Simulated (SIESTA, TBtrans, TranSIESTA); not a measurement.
## Transport through Pt(111) with the stacking steps -, first of a series

How does the conductance change along a series of junctions, the first being Pt(111) with the stacking steps -? The current runs along the third cell vector; the first and last atoms are layers of the leads.

Main program and level: SIESTA 5.4.2, TranSIESTA 5.4.2 and TBtrans 5.4.2; PBE, numerical atomic orbitals (DZP), PseudoDojo norm-conserving files converted to PSML; Green functions with half-infinite leads, in the first sound run; inputs show where later runs differ.

### 1. Starting point

The cell holds 14 atoms: 14 Pt. Its edges and angles: a = 2.807 Å, b = 2.807 Å, c = 32.089 Å, α = 90.0°, β = 90.0°, γ = 60.0°. Regions: left electrode layer, 3 atoms (3 Pt); scattering region, 8 atoms (8 Pt); right electrode layer, 3 atoms (3 Pt). The structure's axis is c.

Structure file:

```cif
data_structure
_symmetry_space_group_name_H-M 'P 1'
_symmetry_Int_Tables_number 1
_cell_length_a 2.8072
_cell_length_b 2.8072
_cell_length_c 32.0891
_cell_angle_alpha 90.000
_cell_angle_beta 90.000
_cell_angle_gamma 60.000
_cell_volume 219.00
loop_
_atom_site_label
_atom_site_type_symbol
_atom_site_fract_x
_atom_site_fract_y
_atom_site_fract_z
_atom_site_occupancy
Pt1 Pt 0.00000 0.00000 0.03571 1
Pt2 Pt 0.33333 0.33333 0.10714 1
Pt3 Pt 0.66667 0.66667 0.17857 1
Pt4 Pt 0.00000 0.00000 0.25000 1
Pt5 Pt 0.33333 0.33333 0.32143 1
Pt6 Pt 0.66667 0.66667 0.39286 1
Pt7 Pt 0.33333 0.33333 0.46429 1
Pt8 Pt 0.66667 0.66667 0.53571 1
Pt9 Pt 0.00000 0.00000 0.60714 1
Pt10 Pt 0.33333 0.33333 0.67857 1
Pt11 Pt 0.66667 0.66667 0.75000 1
Pt12 Pt 0.00000 0.00000 0.82143 1
Pt13 Pt 0.33333 0.33333 0.89286 1
Pt14 Pt 0.66667 0.66667 0.96429 1
```

### 2. The electrode

First the electrode alone: a periodic run of one principal layer, saved for the self-energies. Its Fermi level is the reference for all that follows.

The input, ELEC.fdf:

```
SystemLabel ELEC
NumberOfAtoms 3
NumberOfSpecies 1
%block ChemicalSpeciesLabel
  1 78 Pt
%endblock ChemicalSpeciesLabel
LatticeConstant 1.0 Ang
%block LatticeVectors
  2.807214 0.000000 0.000000
  1.403607 2.431119 0.000000
  0.000000 0.000000 6.876242
%endblock LatticeVectors
AtomicCoordinatesFormat Ang
%block AtomicCoordinatesAndAtomicSpecies
  0.000000 0.000000 1.146040 1
  1.403607 0.810373 3.438121 1
  2.807214 1.620746 5.730201 1
%endblock AtomicCoordinatesAndAtomicSpecies
XC.Functional GGA
XC.Authors PBE
PAO.BasisSize DZP
PAO.EnergyShift 0.01 Ry
PAO.SplitNorm 0.15
Mesh.Cutoff 300 Ry
ElectronicTemperature 300 K
Spin non-polarized
MaxSCFIterations 200
SCF.MustConverge true
SCF.DM.Tolerance 0.0001
SCF.H.Tolerance 0.001 eV
SCF.Mixer.Method Pulay
SCF.Mixer.Weight 0.05
SCF.Mixer.History 10
WriteMullikenPop 1
%block kgrid.MonkhorstPack
  10 0 0 0.0
  0 10 0 0.0
  0 0 14 0.0
%endblock kgrid.MonkhorstPack
Diag.ParallelOverK true
TS.HS.Save true
TS.DE.Save true
```

Command:

```sh
OMP_NUM_THREADS=1 mpirun -n 4 siesta ELEC.fdf > s0.lead.out
```

The log of the run:

```text
[set-up: chosen lines alone; mixer, timer, moment and ruler lines and repeats of a warning are left out throughout]
                           *  WELCOME TO SIESTA  *
reinit: Reading from file ELEC.fdf
reinit: System Label: ELEC
Semicore shell(s) with  8 electrons included in the valence for Pt
%block PAO.Basis                 # Define Basis set
# WARNING: This information might be incomplete!
Pt                    5                    # Species label, number of l-shells
 n=5   0   1                         # n, l, Nzeta
   2.496
   1.000
 n=6   0   2                         # n, l, Nzeta
   6.393      4.658
   1.000      1.000
 n=5   1   1                         # n, l, Nzeta
   2.949
   1.000
 n=6   1   1                         # n, l, Nzeta
   6.393
   1.000
 n=5   2   2                         # n, l, Nzeta
   4.859      3.270
   1.000      1.000
%endblock PAO.Basis
siesta: System type = bulk
initatomlists: Number of atoms, orbitals, and projectors:      3    57    96
redata: Spin configuration                          = none
redata: Mesh Cutoff                                 =   300.0000 Ry
redata: Max. number of SCF Iter                     =      200
Total number of electrons:    54.000000
siesta: k-grid: Number of k-points = 760
Attempting to read DM from file... Failed...
InitMesh: MESH = 30 x 30 x 72 = 64800
InitMesh: Mesh cutoff (required, used) =   300.000   303.015 Ry
[...]
iscf     Eharris(eV)        E_KS(eV)     FreeEng(eV)     dDmax    Ef(eV) dHmax(eV)
   scf:    1   -10639.025993   -10650.736372   -10650.747019  1.023445  0.455549  9.499371
   scf:    2   -10653.330022   -10652.052214   -10652.062899  0.077589  0.201280  8.519301
   scf:    3   -10659.811767   -10657.428027   -10657.440196  0.589295 -2.031822  0.131422
   scf:    4   -10657.430746   -10657.431463   -10657.443515  0.017671 -1.957826  0.176178
   scf:    5   -10657.433207   -10657.432494   -10657.444636  0.011340 -2.027985  0.036030
   scf:    6   -10657.432469   -10657.432482   -10657.444622  0.000688 -2.023915  0.042425
   scf:    7   -10657.432508   -10657.432509   -10657.444699  0.002559 -2.039741  0.004994
   scf:    8   -10657.432510   -10657.432509   -10657.444699  0.000017 -2.039779  0.004961
   scf:    9   -10657.432507   -10657.432509   -10657.444700  0.000347 -2.042224  0.000069
mix: Pulay -- inversion failed, > SVD [rank/size] 4 / 8
   scf:   10   -10657.432509   -10657.432509   -10657.444700  0.000005 -2.042193  0.000004
SCF Convergence by DM+H criterion
max |DM_out - DM_in|         :     0.0000048059
max |H_out - H_in|      (eV) :     0.0000035567
SCF cycle converged after 10 iterations
[...]
siesta: E_KS(eV) =           -10657.4325
[...]
Max    0.000008    constrained
[...]
siesta: Final energy (eV):
siesta:  Band Struct. =   -1751.852910
siesta:       Kinetic =    3038.155146
siesta:       Hartree =    1595.820461
siesta:         Edftu =       0.000000
siesta:       Eso     =       0.000000
siesta:    Ext. field =       0.000000
siesta:         Exch. =   -1821.012935
siesta:         Corr. =    -117.728332
siesta:     Bulk bias =       0.000000
siesta:   Exch.-corr. =   -1938.741267
siesta:  Ion-electron =   -6591.899805
siesta:       Ion-ion =   -6760.767043
siesta:       Ekinion =       0.000000
siesta: D3 dispersion =       0.000000
siesta:         Total =  -10657.432509
siesta:         Fermi =      -2.042193
[...]
WARNING: BASIS_ENTHALPY and BASIS_HARRIS_ENTHALPY files are deprecated. They will be removed in future releases.
[...]
Mulliken Atomic Populations:
Atom #   charge [q] valence [e]  Species
     1     0.000000   18.000000  Pt
     2    -0.000000   18.000000  Pt
     3     0.000000   18.000000  Pt
--------------------
 Total     0.000000
[...]
Job completed
Job completed
```

Run time: 9.8 s. Hardware: 4 MPI ranks of Arm Neoverse V1, shared host; peak memory 0.65 GiB.

Numbers from this step:

| Item | Value |
| --- | --- |
| free energy | -10657.4447 eV |
| Fermi energy | -2.042 eV |
| orbitals | 57 |
| largest coupling past the next principal layer | 0 eV |

SIESTA lists orbital radii in bohr. The longest on the lead's atoms, 6.39 bohr, is 3.38 Å, so two such orbitals overlap up to 6.77 Å; the nearest atoms of layers two apart are 9.31 Å apart. The projectors of the pseudopotentials let the Hamiltonian reach a little farther than the overlap.

A principal layer may touch only the next one. The stored Hamiltonian has no element past the next layer.

### 3. The junction at zero bias, 14 atoms, case reversed stacking steps 1

This step: PBE, numerical atomic orbitals (DZP), PseudoDojo norm-conserving files converted to PSML; open system by non-equilibrium Green functions (TranSIESTA 5.4.2).

Now the junction itself. A periodic cycle gives a start, then the density is found from Green functions with open boundaries, summed on a complex contour that starts below the deepest valence shell.

The input, DEV.fdf:

```
SystemLabel DEV
NumberOfAtoms 14
NumberOfSpecies 1
%block ChemicalSpeciesLabel
  1 78 Pt
%endblock ChemicalSpeciesLabel
LatticeConstant 1.0 Ang
%block LatticeVectors
  2.807214 0.000000 0.000000
  1.403607 2.431119 0.000000
  0.000000 0.000000 32.089128
%endblock LatticeVectors
AtomicCoordinatesFormat Ang
%block AtomicCoordinatesAndAtomicSpecies
  0.000000 0.000000 1.146040 1
  1.403607 0.810373 3.438121 1
  2.807214 1.620746 5.730201 1
  0.000000 0.000000 8.022282 1
  1.403607 0.810373 10.314363 1
  2.807214 1.620746 12.606443 1
  1.403607 0.810373 14.898524 1
  2.807214 1.620746 17.190604 1
  0.000000 0.000000 19.482685 1
  1.403607 0.810373 21.774765 1
  2.807214 1.620746 24.066846 1
  0.000000 0.000000 26.358927 1
  1.403607 0.810373 28.651007 1
  2.807214 1.620746 30.943088 1
%endblock AtomicCoordinatesAndAtomicSpecies
XC.Functional GGA
XC.Authors PBE
PAO.BasisSize DZP
PAO.EnergyShift 0.01 Ry
PAO.SplitNorm 0.15
Mesh.Cutoff 300 Ry
ElectronicTemperature 300 K
Spin non-polarized
MaxSCFIterations 200
SCF.MustConverge true
SCF.DM.Tolerance 0.002
SCF.H.Tolerance 0.03 eV
TS.SCF.DM.Tolerance 0.0001
TS.SCF.H.Tolerance 2.205e-04 Ry
SCF.Mixer.Method Pulay
SCF.Mixer.Weight 0.05
SCF.Mixer.History 10
WriteMullikenPop 1
%block kgrid.MonkhorstPack
  10 0 0 0.0
  0 10 0 0.0
  0 0 2 0.0
%endblock kgrid.MonkhorstPack
%block TS.Elecs
  Left
  Right
%endblock TS.Elecs
%block TS.Elec.Left
  HS ELEC.TSHS
  DM-init bulk
  chemical-potential Left
  semi-inf-direction -A3
  electrode-position 1
  bulk true
  Eta 0.0001 eV
  Out-of-core true
  tbt.Out-of-core false
%endblock TS.Elec.Left
%block TS.Elec.Right
  HS ELEC.TSHS
  DM-init bulk
  chemical-potential Right
  semi-inf-direction +A3
  electrode-position end -1
  bulk true
  Eta 0.0001 eV
  Out-of-core true
  tbt.Out-of-core false
%endblock TS.Elec.Right
%block TS.ChemPots
  Left
  Right
%endblock TS.ChemPots
%block TS.ChemPot.Left
  mu V/2
  contour.eq
    begin
      C-Left
      T-Left
    end
%endblock TS.ChemPot.Left
%block TS.Contour.C-Left
  part circle
  from -120.0 eV + V/2 to -10 kT + V/2
  points 40
  method g-legendre
%endblock TS.Contour.C-Left
%block TS.Contour.T-Left
  part tail
  from prev to inf
  points 10
  method g-fermi
%endblock TS.Contour.T-Left
%block TS.ChemPot.Right
  mu -V/2
  contour.eq
    begin
      C-Right
      T-Right
    end
%endblock TS.ChemPot.Right
%block TS.Contour.C-Right
  part circle
  from -120.0 eV - V/2 to -10 kT - V/2
  points 40
  method g-legendre
%endblock TS.Contour.C-Right
%block TS.Contour.T-Right
  part tail
  from prev to inf
  points 10
  method g-fermi
%endblock TS.Contour.T-Right
TS.Elecs.Neglect.Principal true
TS.Contours.Eq.Pole 2.5 eV
%block TS.Contours.nEq
  neq
%endblock TS.Contours.nEq
%block TS.Contour.nEq.neq
  part line
  from -|V|/2 - 5 kT to |V|/2 + 5 kT
  delta 0.02 eV
  method mid-rule
%endblock TS.Contour.nEq.neq
Diag.ParallelOverK true
SaveElectrostaticPotential true
DM.UseSaveDM true
SolutionMethod transiesta
TS.Voltage 0 eV
TS.SCF.dQ.Converge false
TS.Contours.nEq.Eta 0.005 eV
```

Command:

```sh
OMP_NUM_THREADS=1 mpirun -n 4 siesta DEV.fdf > s0.scf0.out
```

The log of the run:

```text
[set-up: chosen lines alone; mixer, timer, moment and ruler lines and repeats of a warning are left out throughout]
                           *  WELCOME TO SIESTA  *
reinit: Reading from file DEV.fdf
reinit: System Label: DEV
Semicore shell(s) with  8 electrons included in the valence for Pt
# WARNING: This information might be incomplete!
siesta: System type = bulk
initatomlists: Number of atoms, orbitals, and projectors:     14   266   448
redata: Spin configuration                          = none
redata: Mesh Cutoff                                 =   300.0000 Ry
redata: Max. number of SCF Iter                     =      200
Total number of electrons:   252.000000
siesta: k-grid: Number of k-points = 116
Electrode: Left has very few k-points in the semi-infinite direction, at least 20 is recommended.
ts: Voltage                                         =    0.0000 Volts
ts: Electronic temperature                          =  300.000000 K
ts: Solution method                                 =    BTD
ts:           >> Electrodes <<
ts: >> Left
ts:   Semi-infinite direction for electrode         = negative wrt. E3
ts:   Chemical shift                                =    0.000000 eV
ts:   Electronic temperature                        =  300.000000 K
ts:   Bulk H, S in electrode region                 =    T
ts: >> Right
ts:   Semi-infinite direction for electrode         = positive wrt. E3
ts:   Chemical shift                                =    0.000000 eV
ts:   Electronic temperature                        =  300.000000 K
ts:   Bulk H, S in electrode region                 =    T
ts:            >> Residual contour <<
ts:    Number of poles                              =   16
ts:          >> Equilibrium contour <<
 Left principal cell is perfect!
 Right principal cell is perfect!
Attempting to read DM, EDM from TSDE file... Failed...
Attempting to read DM from file... Failed...
transiesta: Initialization run using siesta
InitMesh: MESH = 30 x 30 x 360 = 324000
InitMesh: Mesh cutoff (required, used) =   300.000   347.849 Ry
[...]
iscf     Eharris(eV)        E_KS(eV)     FreeEng(eV)     dDmax    Ef(eV) dHmax(eV)
   scf:    1   -49648.712986   -49703.350627   -49703.407647  1.024893  0.453031 12.040747
   scf:    2   -49656.805280   -49690.519971   -49690.577098  0.131348  0.130407 87.024507
   scf:    3   -49381.424968   -49565.375472   -49565.430548  0.087504  0.269835221.662780
   scf:    4   -49695.398824   -49649.825510   -49649.883859  0.136460 -0.036526133.829649
   scf:    5   -49759.231551   -49717.694034   -49717.753415  0.436096 -2.493340 60.922353
   scf:    6   -49735.230071   -49734.388287   -49734.447217  0.125327 -3.244841  3.653347
   scf:    7   -49734.230195   -49734.364384   -49734.423352  0.003262 -3.251548  4.128831
   scf:    8   -49734.566896   -49734.539496   -49734.598981  0.010631 -3.212786  1.968371
   scf:    9   -49734.549862   -49734.547773   -49734.607426  0.002705 -3.209827  1.992132
   scf:   10   -49734.558355   -49734.555144   -49734.614956  0.003005 -3.199421  1.571511
   scf:   11   -49734.484783   -49734.533934   -49734.594348  0.008112 -3.213240  2.317862
   scf:   12   -49734.566115   -49734.564955   -49734.625340  0.004192 -3.240465  0.445250
   scf:   13   -49734.566274   -49734.565769   -49734.626485  0.002266 -3.268508  0.317919
   scf:   14   -49734.565837   -49734.565921   -49734.626815  0.001319 -3.290649  0.040685
   scf:   15   -49734.565953   -49734.565941   -49734.626822  0.000281 -3.287344  0.073342
   scf:   16   -49734.565944   -49734.565944   -49734.626834  0.000203 -3.289501  0.045726
   scf:   17   -49734.565953   -49734.565955   -49734.626863  0.000272 -3.291902  0.017464
SCF Convergence by DM+H criterion
max |DM_out - DM_in|         :     0.0002715122
max |H_out - H_in|      (eV) :     0.0174644202
SCF cycle converged after 17 iterations
[...]
*  WELCOME TO TRANSIESTA  *
[...]
transiesta: Initializing bulk DM in electrodes.
[...]
transiesta: Charge distribution, target =    252.00000
Total charge                  [Q]  :    251.99976
Device                        [D]  :    143.52309
Left                          [E1] :    53.52241
Left                 / device [C1] :     0.47808
Right                         [E2] :    53.52241
Right                / device [C2] :     0.47619
Other                         [O]  :      0.47759
Excess charge                [dQ]  : -2.39643E-04
ts-q:         D        E1        C1        E2        C2         dQ
ts-q:   143.394    53.522     0.480    53.522     0.478 -0.125E+00
[...]
iscf     Eharris(eV)        E_KS(eV)     FreeEng(eV)     dDmax    Ef(eV) dHmax(eV)
ts-scf:    1   -57094.902997   -57096.000099   -57096.000099  0.006370 -3.291902  6.612992
ts-q:   146.961    53.522     0.571    53.522     0.583  0.364E+01
ts-scf:    2   -56522.397673   -57018.644902   -57018.644902  0.145392 -3.291902173.168940
ts-q:   143.553    53.522     0.472    53.522     0.477  0.237E-01
ts-scf:    3   -57084.634917   -57096.048728   -57096.048728  0.143643 -3.291902  5.492336
ts-q:   143.555    53.522     0.481    53.522     0.468  0.266E-01
ts-scf:    4   -57096.288968   -57096.273678   -57096.273678  0.005044 -3.291902  2.031161
ts-q:   143.543    53.522     0.477    53.522     0.478  0.204E-01
ts-scf:    5   -57096.467492   -57096.380188   -57096.380188  0.004535 -3.291902  0.871767
ts-q:   143.533    53.522     0.477    53.522     0.476  0.801E-02
ts-scf:    6   -57096.257647   -57096.325287   -57096.325287  0.001094 -3.291902  0.800601
ts-q:   143.529    53.522     0.478    53.522     0.477  0.687E-02
ts-scf:    7   -57096.402973   -57096.365192   -57096.365192  0.000614 -3.291902  0.360439
ts-q:   143.525    53.522     0.477    53.522     0.477  0.874E-03
ts-scf:    8   -57096.293960   -57096.333296   -57096.333296  0.000525 -3.291902  0.106536
ts-q:   143.524    53.522     0.477    53.522     0.477  0.842E-03
ts-scf:    9   -57096.342685   -57096.338011   -57096.338011  0.000169 -3.291902  0.103643
ts-q:   143.526    53.522     0.478    53.522     0.477  0.259E-02
ts-scf:   10   -57096.392106   -57096.364034   -57096.364034  0.000596 -3.291902  0.171092
ts-q:   143.521    53.522     0.479    53.522     0.477  0.993E-04
ts-scf:   11   -57096.477273   -57096.422348   -57096.422348  0.001538 -3.291902  0.067890
ts-q:   143.523    53.522     0.479    53.522     0.478  0.242E-02
ts-scf:   12   -57096.445431   -57096.432491   -57096.432491  0.000157 -3.291902  0.056941
ts-q:   143.522    53.522     0.479    53.522     0.478  0.109E-02
ts-scf:   13   -57096.440357   -57096.437267   -57096.437267  0.000187 -3.291902  0.008216
ts-q:   143.522    53.522     0.478    53.522     0.478  0.846E-03
ts-scf:   14   -57096.434063   -57096.435817   -57096.435817  0.000260 -3.291902  0.006745
ts-q:   143.522    53.522     0.478    53.522     0.478  0.844E-03
ts-scf:   15   -57096.435225   -57096.435522   -57096.435522  0.000037 -3.291902  0.007410
ts-q:   143.523    53.522     0.479    53.522     0.478  0.981E-03
ts-scf:   16   -57096.416186   -57096.425768   -57096.425768  0.000155 -3.291902  0.001891
ts-q:   143.523    53.522     0.478    53.522     0.478  0.950E-03
ts-scf:   17   -57096.424651   -57096.425229   -57096.425229  0.000041 -3.291902  0.001280
SCF Convergence by DM+H criterion
max |DM_out - DM_in|         :     0.0000407152
max |H_out - H_in|      (eV) :     0.0012802997
     Q(TS) - Q(dev)          :     0.0009503654
SCF cycle converged after 17 iterations
[...]
siesta: E_KS(eV) =           -49734.6038
[...]
Max    0.263234    constrained
[...]
Max    0.160373    constrained
[...]
transiesta: Charge distribution, target =    252.00000
Total charge                  [Q]  :    252.00095
Device                        [D]  :    143.52253
Left                          [E1] :    53.52241
Left                 / device [C1] :     0.47849
Right                         [E2] :    53.52241
Right                / device [C2] :     0.47752
Other                         [O]  :      0.47759
Excess charge                [dQ]  :  9.50365E-04
[...]
siesta: Final energy (eV):
siesta:  Band Struct. =   -8490.434993
siesta:       Kinetic =   14178.772292
siesta:       Hartree =    7132.202680
siesta:         Edftu =       0.000000
siesta:       Eso     =       0.000000
siesta:    Ext. field =       0.000000
siesta:         Exch. =   -8498.167291
siesta:         Corr. =    -549.400850
siesta:     Bulk bias =       0.000000
siesta:   Exch.-corr. =   -9047.568142
siesta:  Ion-electron =  -30447.975152
siesta:       Ion-ion =  -31550.035460
siesta:       Ekinion =       0.000000
siesta: D3 dispersion =       0.000000
siesta:         Total =  -49734.603782
ts:         E-dN  =       0.000000
ts:     Band Stru =   -4852.777803
ts:       Kinetic =    8109.541709
ts:      Ion-elec =  -31740.566016
ts:         Total =  -57096.425229
siesta:         Fermi =      -3.291902
siesta: Atomic forces (eV/Ang):
siesta:      1   -0.000000   -0.000000   -0.003172
siesta:      2    0.000000    0.000000    0.002741
siesta:      3   -0.000007   -0.000004    0.263234
siesta:      4   -0.000001   -0.000001   -0.003336
siesta:      5   -0.000001   -0.000001   -0.160373
siesta:      6    0.000007    0.000005   -0.146847
siesta:      7   -0.000007   -0.000005    0.152046
siesta:      8    0.000001    0.000001    0.155933
siesta:      9    0.000003    0.000002   -0.027706
siesta:     10    0.000002    0.000001   -0.008647
siesta:     11    0.000004    0.000002    0.020011
siesta:     12    0.000000   -0.000000   -0.242595
siesta:     13   -0.000000    0.000000   -0.005147
siesta:     14    0.000000   -0.000000    0.003248
siesta: ----------------------------------------
siesta:    Tot    0.000000    0.000000   -0.000609
[...]
WARNING: BASIS_ENTHALPY and BASIS_HARRIS_ENTHALPY files are deprecated. They will be removed in future releases.
[...]
Mulliken Atomic Populations:
Atom #   charge [q] valence [e]  Species
     1     0.000000   18.000000  Pt
     2     0.000004   17.999996  Pt
     3    -0.000452   18.000452  Pt
     4     0.000006   17.999994  Pt
     5     0.005780   17.994220  Pt
     6    -0.005705   18.005705  Pt
     7    -0.005808   18.005808  Pt
     8     0.005757   17.994243  Pt
     9    -0.000242   18.000242  Pt
    10    -0.000149   18.000149  Pt
    11    -0.000178   18.000178  Pt
    12     0.000040   17.999960  Pt
    13    -0.000004   18.000004  Pt
    14     0.000000   18.000000  Pt
--------------------
 Total    -0.000950
[...]
Job completed
Job completed
```

Elapsed: 2.2 min, on 4 MPI ranks; peak memory 0.88 GiB.

This step gave:

```
orbitals                         : 266
excess charge of the open region : 9.50e-4 e
```

The open region is not held to a fixed charge; it ends 9.5e-4 electron over neutrality, which is small.

(Part 1 of 4 ends here.)

[Logs are printed without paths, hosts, clocks, repeated set-up lines and the standing remarks that a program may print on its own settings, such as how far it seeks lower states.]

[Hosts, paths, dates, database ids (printed as entryN), source tags and the programs' standing remarks are cut or masked in the printed files.]

[The hand estimate by Mott's formula is printed only where it lies within 25 % of the full integral.]
